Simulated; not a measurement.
# The 3-layer 1T-SnS2 (AA) between two gates, part 2 of 3

Aim: screening and gap of the neutral 3-layer 1T-SnS2 (AA) between oppositely charged gates.

Plane-wave DFT, PBE-D3(BJ), built-in PAW.

So far. Step 2 (Relaxation): The lattice constant a goes from 3.700 to 3.668 Å.

### 3. Gated layer, displacement field 0, start network

The slab is cut off from its images along the normal. Two sheets of opposite charge stand for the gates, so the stack stays neutral in a displacement field; barriers ahead of the sheets keep electrons from leaking to them. The uncharged case sets the zero.

The cell differs from the one that the last finished run ended in (c 53.846 → 55.994 Å).

input.yaml reads:

```yaml
crystal:
  lattice:
    - [3.667885222, 0.0, 0.0]
    - [-1.833942611, 3.1764817804, 0.0]
    - [0.0, 0.0, 55.9940122614]
  atoms:
    - { symbol: S, position: [0.6666666667, 0.3333333333, 0.369682385] }
    - { symbol: Sn, position: [0.0, 0.0, 0.3961574368] }
    - { symbol: S, position: [0.3333333333, 0.6666666667, 0.4225893655] }
    - { symbol: S, position: [0.6666666667, 0.3333333333, 0.473582824] }
    - { symbol: Sn, position: [0.0, 0.0, 0.5] }
    - { symbol: S, position: [0.3333333333, 0.6666666667, 0.526417176] }
    - { symbol: S, position: [0.6666666667, 0.3333333333, 0.5774106345] }
    - { symbol: Sn, position: [0.0, 0.0, 0.6038425632] }
    - { symbol: S, position: [0.3333333333, 0.6666666667, 0.630317615] }
  periodic: [true, true, false]
  symmetry: { detect: true }
kpoints:
  mp_grid: { grid: [24, 24, 1] }
  band_path:
    path: [[0, 0, 0], [0.5, 0, 0], [0.33333333, 0.33333333, 0], [0, 0, 0]]
    npoints: 16
hamiltonian:
  xc: pbe
  dispersion: d3bj
scf:
  occupations: { method: fermi_dirac, width: 0.02585 }
  convergence: { dr2_threshold: 1.0e-10 }
output:
  forces: true
  eigenvalues: true
  dos: { projected: true, e_range: [-3, 3], de: 0.01 }
  write_potential: true
  write_density: true
  volumetric_format: npy
  elf: true
external_charges:
  - { charge: 0, barrier: 10, axis: 3, height: 37.794, sigma: 0.25 }
  - { charge: 0, barrier: 10, axis: 3, height: 18.2, sigma: 0.25 }
```

On the command line:

```
$ dft run input.yaml --threads 4 --pin off --max-ram 6144MiB --backend cpu --events-out ev --progress --plain --runs-dir out
```

Numbers of over 12 decimals in the logs are rounded to 6 here.

Output:

```text
[...]
Crystal: 9 atoms, lattice volume = 652.385 Å³
Basis set: ecut = 420 eV, 12715 PW (Γ), exchange–correlation on 50×50×750 points (8 copies of the dense FFT grid, shifted against one another)
Bands: 48, of which v1, the nominal top of the filled ones, is band 39 counted from 1 (38 counted from 0)
Symmetry: 12 space group operations
[...]
k-points: 61 of 576
[...]
SCF iter   1: F=—  HF=-23490.888043 eV  |F-HF|=—  |Δ(HF+E_count)|=         —  Δρ=8.10e-4  dr2=6.60e-3  ethr=1.77e-3  ⟨swp⟩=15.3  Hψ=22724  notcnv=0  defer=16
[...]
SCF iter  11: F=-23490.889783 eV  HF=-23490.889783 eV  |F-HF|=3.20e-10  |Δ(HF+E_count)|=   4.55e-9  Δρ=5.08e-8  dr2=4.50e-11  ethr=1.00e-12  ⟨swp⟩=25.9  Hψ=29642  notcnv=0
SCF 1 converged in 11 iterations: F = -23490.889783 eV  dr2 = 4.50e-11
[...]
NSCF: frozen V_eff on 49 k-points
WARN: The output density's exchange-correlation potential varies sharply where the density is thin. Do not read a vacuum level from v_tot or v_xc, or from such a field of the output density. On a cell that repeats whose density bears no net charge and no dipole along the vacuum's axis use v_es (v_loc + v_h of the components); under efield.dipole_correction with no amplitude use v_es + v_field, which holds any externa [...]
SCF converged after 11 iterations
Free energy (F): -23490.889783 eV
[...]
Internal energy: -23490.889783 eV  (E = F + TS)
E sigma→0 (E₀):  -23490.889783 eV
Fermi energy:    -5.744101 eV
[...]
--- Forces (eV/Å), atoms and charges each counted from 1 ---
  atom   1  S      0.00000000    -0.00000000     0.08717840
  atom   2  Sn     0.00000000     0.00000000     0.01413581
  atom   3  S     -0.00000000     0.00000000    -0.00121495
  atom   4  S      0.00000000    -0.00000000     0.00175369
  atom   5  Sn     0.00000000     0.00000000     0.00000000
  atom   6  S      0.00000000     0.00000000    -0.00175369
  atom   7  S     -0.00000000    -0.00000000     0.00121495
  atom   8  Sn    -0.00000000    -0.00000000    -0.01413581
  atom   9  S      0.00000000     0.00000000    -0.08717840
  external charge   1     0.00000000     0.00000000     0.10012633
  external charge   2     0.00000000     0.00000000    -0.10012158
  max |Σ_I F_I| component, the external charges' with the atoms': 4.75e-6 eV/Å
--- Band table (eV; the first three rows and the last of 61) ---
  k-point 0: bands = [... 35 lower, -6.7093, -6.6887, -6.6680, -6.6680, -4.4455, -3.9899, -3.5567, -2.7963, ... 5 higher]
  k-point 1: bands = [... 35 lower, -6.7419, -6.6829, -6.6461, -6.6395, -4.3230, -3.9173, -3.5340, -2.6843, ... 5 higher]
  k-point 2: bands = [... 35 lower, -6.7227, -6.6413, -6.5960, -6.5909, -4.0431, -3.7613, -3.5063, -2.4064, ... 5 higher]
  k-point 60: bands = [... 35 lower, -7.2607, -7.2607, -6.8657, -6.8657, -4.3626, -3.9692, -3.5780, -0.9338, ... 5 higher]
```

The job ended after 46 s (4 threads of Intel Xeon Platinum 8375C at 2.90GHz (Ice Lake), shared host; peak memory 2.1 GiB).

The column dr2 measures how far the density is from self-consistency, as an energy; F and HF (Harris–Foulkes) agree once it is small.

Numbers from this step:

```
gap on the k-mesh                                                                   : 1.462 eV
gap along the path                                                                  : 1.458 eV
smallest direct gap along the path                                                  : 1.713 eV
gap, the smaller of path and mesh                                                   : 1.458 eV
potential beyond the upper barrier and gate, less the barrier, from the Fermi level : 5.744 eV
```

Running mean over a fixed 2.5 Å (it still follows the layers) of the planar mean; beyond a gate it holds the 10 eV model barrier. Electron's electrostatic potential energy less the Fermi level against z:

z (Å), electron's electrostatic potential energy less the Fermi level (eV) and a bar from the least value:
```
        4       15.7 ##############################
        6       15.7 ##############################
        8       15.7 ##############################
       10       15.7 ##############################
       12       15.7 ##############################
       14       15.7 ##############################
       16       15.7 ##############################
       18       11.5 ########################
       20        0.4 #######
       22       -4.2 
       24       -1.2 #####
       26       -0.6 ######
       28       -4.3 
       30       -0.5 ######
       32       -1.2 #####
       34       -4.2 
       36        0.4 #######
       38       11.5 ########################
       40       15.7 ##############################
       42       15.7 ##############################
       44       15.7 ##############################
       46       15.7 ##############################
       48       15.7 ##############################
       50       15.7 ##############################
       52       15.7 ##############################
```

The density of states has structure finer than the step of the table below, so its rows give means over 0.1 eV, whole bins alone (the curve runs from -3 to 2.71 eV). Peaks (eV: height): -2.92: 16.6, -1.60: 13.0, -1.50: 13.5, -1.42: 19.8, -1.20: 18.8, -1.05: 23.8, -1.00: 21.0.

Table of density of states by energy, zero at the Fermi level of the run, which the smearing sets inside the gap; means over each step:

energy (eV), density of states (states/eV a cell) and a bar:
```
     -2.9        8.8 ################
     -2.8        5.6 ##########
     -2.7        5.4 ##########
     -2.6        7.1 #############
     -2.5        4.9 #########
     -2.4        4.5 ########
     -2.3        4.2 #######
     -2.2        4.9 #########
     -2.1        5.5 ##########
     -2.0        5.3 ##########
     -1.9        5.9 ###########
     -1.8        9.6 #################
     -1.7        6.6 ############
     -1.6        9.9 ##################
     -1.5       10.0 ##################
     -1.4       12.9 #######################
     -1.3       10.7 ###################
     -1.2       13.2 ########################
     -1.1       15.8 ############################
     -1.0       16.7 ##############################
     -0.9        7.5 ##############
     -0.8        5.5 ##########
     -0.7        0.3 
     -0.6        0.0 
     -0.5        0.0 
     -0.4        0.0 
     -0.3        0.0 
     -0.2        0.0 
     -0.1        0.0 
      0.0        0.0 
      0.1        0.0 
      0.2        0.0 
      0.3        0.0 
      0.4        0.0 
      0.5        0.0 
      0.6        0.0 
      0.7        0.3 #
      0.8        1.4 ###
      0.9        1.6 ###
      1.0        2.5 ####
      1.1        2.6 #####
      1.2        2.8 #####
      1.3        3.2 ######
      1.4        5.1 #########
      1.5        4.7 ########
      1.6        4.3 ########
      1.7        4.9 #########
      1.8        6.2 ###########
      1.9        5.4 ##########
      2.0        6.1 ###########
      2.1        5.0 #########
      2.2        3.5 ######
      2.3        0.0
```

Projected DOS per atom over height of the atomic layer and energy from the Fermi level. Layers: S Sn S S Sn S S Sn S from below.

Ten even steps from '_' (0.00 states/eV) to '@' (2.75 states/eV), each cell a mean:
```
__________________
__________________
..::....::....::..
::::::..::..::::::
..::....::....::..
..................
__..____..____..__
__________________
__________________
__________________
__________________
__________________
__________________
::__::--__--::__::
%%__@@@@__@@@@__%%
%%__%%==__==%%__%%
++__++==__==++__++
==__--==__==--__==
::__::--__--::__::
::__::::__::::__::
::..::--..--::..::
--..--::..::--..--
```
Columns: height of the atomic layer (Å) from 20.7 to 35.3 (not evenly spaced); rows upwards: energy from the Fermi level (eV) from -2.98 to 2.67.

Electronic bands along the path, in eV, zero at the Fermi level of the run, which the smearing sets inside the gap:

```csv
point,band 36,band 37,band 38,band 39,band 40,band 41,band 42,band 43
Γ,-0.97,-0.94,-0.92,-0.92,1.30,1.75,2.19,2.95
halfway,-1.07,-0.94,-0.90,-0.85,1.48,1.73,1.94,3.98
M,-1.34,-1.30,-1.14,-1.01,0.72,0.73,0.92,3.79
halfway,-1.55,-1.43,-1.21,-1.07,1.38,1.48,1.58,4.61
K,-1.52,-1.52,-1.12,-1.12,1.38,1.77,2.17,4.81
halfway,-1.59,-1.34,-0.97,-0.82,1.98,2.01,2.01,4.63
Γ,-0.97,-0.94,-0.92,-0.92,1.30,1.75,2.19,2.95
```

Force by atom:

```
atom  x (eV/Å)  y (eV/Å)  z (eV/Å)    size
  S1    0.0000    0.0000    0.0872  0.0872
 Sn2    0.0000    0.0000    0.0141  0.0141
  S3    0.0000    0.0000   -0.0012  0.0012
  S4    0.0000    0.0000    0.0018  0.0018
 Sn5    0.0000    0.0000    0.0000  0.0000
  S6    0.0000    0.0000   -0.0018  0.0018
  S7    0.0000    0.0000    0.0012  0.0012
 Sn8    0.0000    0.0000   -0.0141  0.0141
  S9    0.0000    0.0000   -0.0872  0.0872
```

ELF in the ca plane at fractional y = 0.000, with atoms of Sn within 0.2 Å of it. It is the smooth field of the valence electrons, not physical close to the nuclei.

Ten even steps from '0' (0.00) to '9' (0.76), each cell a mean:
```
00000000000000000000232000321000000023200032
00000000000000000012333222333210001233322233
00000000000000001356664333466631014666433346
00000000000000014689985323689862027998532368
00000000000000025899986213699982038998621369
00000000000000025799986323689972038998632368
00000000000000013578875323578751026787532357
00000000000000000134443333344320002444333334
00000000000000000001233101332100000123310133
00000000000000000000232000221000000023200022
```
Columns run along c (16.0 Å, from fractional 0.24 to 0.53 of the cell), rows up along a (3.7 Å). Atoms in or near the plane, at fractional coordinates: Sn at (0.40, 0.00), Sn at (0.50, 0.00).

Valence density in the ca plane at fractional y = 0.000, with atoms of Sn within 0.2 Å of it. It is the smooth field of the valence electrons, not physical close to the nuclei.

Ten steps, logarithmic in the rise over the least value, from '0' (0 e/Å³) to '9' (14 e/Å³), each cell a mean:
```
00000000000000000000125898521000000012589852
00000000000000000001123565321000000112356532
00000000000000000011122332221100001112233222
00000000000000000012222111222210001222211122
00000000000000000012222111222210011222211122
00000000000000000012222111222210001222211122
00000000000000000011222222222110001122222222
00000000000000000001123444221100000112344422
00000000000000000000124787421000000012478742
00000000000000000000126998521000000012599852
```
Columns run along c (16.0 Å, from fractional 0.24 to 0.53 of the cell), rows up along a (3.7 Å). Atoms in or near the plane, at fractional coordinates: Sn at (0.40, 0.00), Sn at (0.50, 0.00).

Electrostatic potential energy in the ca plane at fractional y = 0.000, with atoms of Sn within 0.2 Å of it. With pseudopotentials it is smooth inside the atoms' cores, unlike the true potential.

Ten even steps from '0' (-23 eV) to '9' (10 eV), each cell a mean:
```
99999999999998766666520897025666666652089702
99999999999998766666540020145666666654002014
99999999999998766666553112455666666655311245
99999999999998766665555445555566666555544555
99999999999998766655455555554566665545555555
99999999999998766665455555554566666545555555
99999999999998766665554333455566666555433345
99999999999998766666542000245666666654200024
99999999999998766666530473035666666653047303
99999999999998766666511998025666666651199802
```
Columns run along c (16.0 Å, from fractional 0.24 to 0.53 of the cell; values clipped at the 3rd and 97th percentile), rows up along a (3.7 Å). Atoms in or near the plane, at fractional coordinates: Sn at (0.40, 0.00), Sn at (0.50, 0.00).

The gap, the smaller of path and mesh, is 1.458 eV.

### 4. Gated layer, displacement field 1.81 V/nm

Changes to input.yaml since step 3:

```diff
@@ -31,3 +31,2 @@
   eigenvalues: true
-  dos: { projected: true, e_range: [-3, 3], de: 0.01 }
   write_potential: true
@@ -35,5 +34,6 @@
   volumetric_format: npy
-  elf: true
 external_charges:
   - { charge: 0, barrier: 10, axis: 3, height: 37.794, sigma: 0.25 }
+  - { charge: -0.011651, axis: 3, height: 39.294, sigma: 0.33 }
   - { charge: 0, barrier: 10, axis: 3, height: 18.2, sigma: 0.25 }
+  - { charge: 0.011651, axis: 3, height: 16.7, sigma: 0.33 }
```

Output:

```text
[...]
Crystal: 9 atoms, lattice volume = 652.385 Å³
Basis set: ecut = 420 eV, 12715 PW (Γ), exchange–correlation on 50×50×750 points (8 copies of the dense FFT grid, shifted against one another)
Bands: 48, of which v1, the nominal top of the filled ones, is band 39 counted from 1 (38 counted from 0)
Symmetry: 6 space group operations
k-points: 61 of 576 (time reversal used)
[...]
SCF iter   1: F=—  HF=-23492.396134 eV  |F-HF|=—  |Δ(HF+E_count)|=         —  Δρ=2.36e-2  dr2=5.31e0  ethr=3.10e-3  ⟨swp⟩=15.0  Hψ=22169  notcnv=0  defer=2
[...]
SCF iter  19: F=-23490.881668 eV  HF=-23490.881668 eV  |F-HF|=3.20e-10  |Δ(HF+E_count)|=  1.13e-10  Δρ=1.98e-8  dr2=4.91e-12  ethr=1.00e-12  ⟨swp⟩=26.4  Hψ=26061  notcnv=0
SCF 1 converged in 19 iterations: F = -23490.881668 eV  dr2 = 4.91e-12
[...]
SCF converged after 19 iterations
Free energy (F): -23490.881668 eV
[...]
Internal energy: -23490.881668 eV  (E = F + TS)
E sigma→0 (E₀):  -23490.881668 eV
Fermi energy:    -5.771167 eV
[...]
--- Forces (eV/Å), atoms and charges each counted from 1 ---
  atom   1  S      0.00000000    -0.00000000     0.05859519
  atom   2  Sn     0.00000000     0.00000000     0.07319409
  atom   3  S      0.00000000     0.00000000    -0.02706070
  atom   4  S      0.00000000    -0.00000000    -0.02543127
  atom   5  Sn     0.00000000     0.00000000     0.05216022
  atom   6  S      0.00000000     0.00000000    -0.02650776
  atom   7  S      0.00000000    -0.00000000    -0.02704373
  atom   8  Sn     0.00000000     0.00000000     0.04514290
  atom   9  S      0.00000000     0.00000000    -0.11371046
  external charge   1     0.00000000     0.00000000     0.09557746
  external charge   2     0.00000000     0.00000000    -0.00105499
  external charge   3     0.00000000     0.00000000    -0.10491416
  external charge   4     0.00000000     0.00000000     0.00105305
  max |Σ_I F_I| component, the external charges' with the atoms': 1.56e-7 eV/Å
--- Band table (eV; the first three rows and the last of 61) ---
  k-point 0: bands = [... 35 lower, -6.7316, -6.6731, -6.5454, -6.5454, -4.4756, -3.9859, -3.5338, -2.9196, ... 5 higher]
  k-point 1: bands = [... 35 lower, -6.7062, -6.6555, -6.6010, -6.5184, -4.3566, -3.9129, -3.5079, -2.8062, ... 5 higher]
  k-point 2: bands = [... 35 lower, -6.8168, -6.6647, -6.5772, -6.4747, -4.0893, -3.7573, -3.4675, -2.5249, ... 5 higher]
  k-point 60: bands = [... 35 lower, -7.2737, -7.2569, -6.8535, -6.8169, -4.3933, -3.9728, -3.5469, -0.9808, ... 5 higher]
```

Run time: 92 s. Hardware: 4 threads; peak memory 1.9 GiB; 6 min of CPU time.

This step gave:

| Quantity | Value |
| --- | --- |
| gap on the k-mesh | 1.299 eV |
| gap along the path | 1.297 eV |
| smallest direct gap along the path | 1.524 eV |
| gap, the smaller of path and mesh | 1.297 eV |
| potential beyond the upper barrier and gate, less the barrier, from the Fermi level | 6.501 eV |

Electronic bands along the path, in eV, zero at the Fermi level of the run, which the smearing sets inside the gap:

```csv
point,band 36,band 37,band 38,band 39,band 40,band 41,band 42,band 43
Γ,-0.96,-0.90,-0.77,-0.77,1.30,1.79,2.24,2.85
halfway,-1.12,-0.94,-0.85,-0.73,1.46,1.75,2.02,3.94
M,-1.33,-1.20,-1.12,-0.90,0.62,0.82,1.01,3.74
halfway,-1.53,-1.40,-1.17,-1.00,1.32,1.51,1.69,4.61
K,-1.50,-1.49,-1.08,-1.05,1.38,1.80,2.22,4.79
halfway,-1.56,-1.29,-0.96,-0.75,1.88,2.01,2.19,4.58
Γ,-0.96,-0.90,-0.77,-0.77,1.30,1.79,2.24,2.85
```

Force by atom:

```csv
atom,x (eV/Å),y (eV/Å),z (eV/Å),size
S1,0.000,0.000,0.059,0.059
Sn2,0.000,0.000,0.073,0.073
S3,0.000,0.000,-0.027,0.027
S4,0.000,0.000,-0.025,0.025
Sn5,0.000,0.000,0.052,0.052
S6,0.000,0.000,-0.027,0.027
S7,0.000,0.000,-0.027,0.027
Sn8,0.000,0.000,0.045,0.045
S9,0.000,0.000,-0.114,0.114
```

The gap, the smaller of path and mesh, is 1.297 eV.

### 5. Gated layer, displacement field -1.81 V/nm

Changes to input.yaml since step 4:

```diff
@@ -36,4 +36,4 @@
   - { charge: 0, barrier: 10, axis: 3, height: 37.794, sigma: 0.25 }
-  - { charge: -0.011651, axis: 3, height: 39.294, sigma: 0.33 }
+  - { charge: 0.011651, axis: 3, height: 39.294, sigma: 0.33 }
   - { charge: 0, barrier: 10, axis: 3, height: 18.2, sigma: 0.25 }
-  - { charge: 0.011651, axis: 3, height: 16.7, sigma: 0.33 }
+  - { charge: -0.011651, axis: 3, height: 16.7, sigma: 0.33 }
```

Output:

```text
[...]
Crystal: 9 atoms, lattice volume = 652.385 Å³
Basis set: ecut = 420 eV, 12715 PW (Γ), exchange–correlation on 50×50×750 points (8 copies of the dense FFT grid, shifted against one another)
Bands: 48, of which v1, the nominal top of the filled ones, is band 39 counted from 1 (38 counted from 0)
Symmetry: 6 space group operations
k-points: 61 of 576 (time reversal used)
[...]
--- Band table (eV; the first three rows and the last of 61) ---
  k-point 0: bands = [... 35 lower, -6.7316, -6.6732, -6.5454, -6.5454, -4.4756, -3.9859, -3.5338, -2.9196, ... 5 higher]
  k-point 1: bands = [... 35 lower, -6.7062, -6.6555, -6.6010, -6.5184, -4.3566, -3.9129, -3.5079, -2.8062, ... 5 higher]
  k-point 2: bands = [... 35 lower, -6.8168, -6.6647, -6.5772, -6.4747, -4.0893, -3.7573, -3.4675, -2.5249, ... 5 higher]
  k-point 60: bands = [... 35 lower, -7.2737, -7.2569, -6.8535, -6.8169, -4.3933, -3.9728, -3.5469, -0.9808, ... 5 higher]
[key lines of the parts left out:]
SCF converged after 18 iterations
Free energy (F): -23490.881668 eV
Fermi energy:    -5.771168 eV
```

Run time: 93 s. Hardware: 4 threads; peak memory 1.9 GiB.

The gap, the smaller of path and mesh, is 1.297 eV.

### 6. Gated layer, displacement field 3.62 V/nm

Changes to input.yaml since step 5:

```diff
@@ -36,4 +36,4 @@
   - { charge: 0, barrier: 10, axis: 3, height: 37.794, sigma: 0.25 }
-  - { charge: 0.011651, axis: 3, height: 39.294, sigma: 0.33 }
+  - { charge: -0.023302, axis: 3, height: 39.294, sigma: 0.33 }
   - { charge: 0, barrier: 10, axis: 3, height: 18.2, sigma: 0.25 }
-  - { charge: -0.011651, axis: 3, height: 16.7, sigma: 0.33 }
+  - { charge: 0.023302, axis: 3, height: 16.7, sigma: 0.33 }
```

Output:

```text
[...]
Crystal: 9 atoms, lattice volume = 652.385 Å³
Basis set: ecut = 420 eV, 12715 PW (Γ), exchange–correlation on 50×50×750 points (8 copies of the dense FFT grid, shifted against one another)
Bands: 48, of which v1, the nominal top of the filled ones, is band 39 counted from 1 (38 counted from 0)
Symmetry: 6 space group operations
k-points: 61 of 576 (time reversal used)
[...]
--- Band table (eV; the first three rows and the last of 61) ---
  k-point 0: bands = [... 35 lower, -6.7195, -6.6293, -6.3935, -6.3935, -4.5546, -3.9790, -3.4719, -3.0749, ... 5 higher]
  k-point 1: bands = [... 35 lower, -6.7051, -6.5992, -6.4629, -6.3673, -4.4427, -3.9061, -3.4384, -2.9623, ... 5 higher]
  k-point 2: bands = [... 35 lower, -6.7125, -6.6684, -6.5250, -6.3253, -4.1965, -3.7541, -3.3732, -2.6812, ... 5 higher]
  k-point 60: bands = [... 35 lower, -7.2921, -7.2579, -6.7908, -6.7233, -4.4747, -3.9807, -3.4676, -1.0683, ... 5 higher]
[key lines of the parts left out:]
SCF converged after 18 iterations
Free energy (F): -23490.857346 eV
Fermi energy:    -5.780277 eV
```

Wall time 97 s (4 threads); peak memory 1.9 GiB; 6.4 min of CPU time.

The gap, the smaller of path and mesh, is 1.004 eV.

[end of part 2 of 3]

[Logs are printed without paths, hosts, clocks, repeated set-up lines and the standing remarks that a program may print on its own settings, such as how far it seeks lower states.]

[Hosts, paths, dates, database ids (printed as entryN), source tags and the programs' standing remarks are cut or masked in the printed files.]

[Maps of the electrostatic potential energy from the program leave out the sawtooth potential of an applied field or a dipole correction, so their vacuum need not be flat; planar profiles and work functions include it.]

[The density of states shown here was stored with 400 of the rows of the run's finer table, so its peaks can read low, often by over a quarter, or be missed, and its means over a window can be off by a tenth or more.]
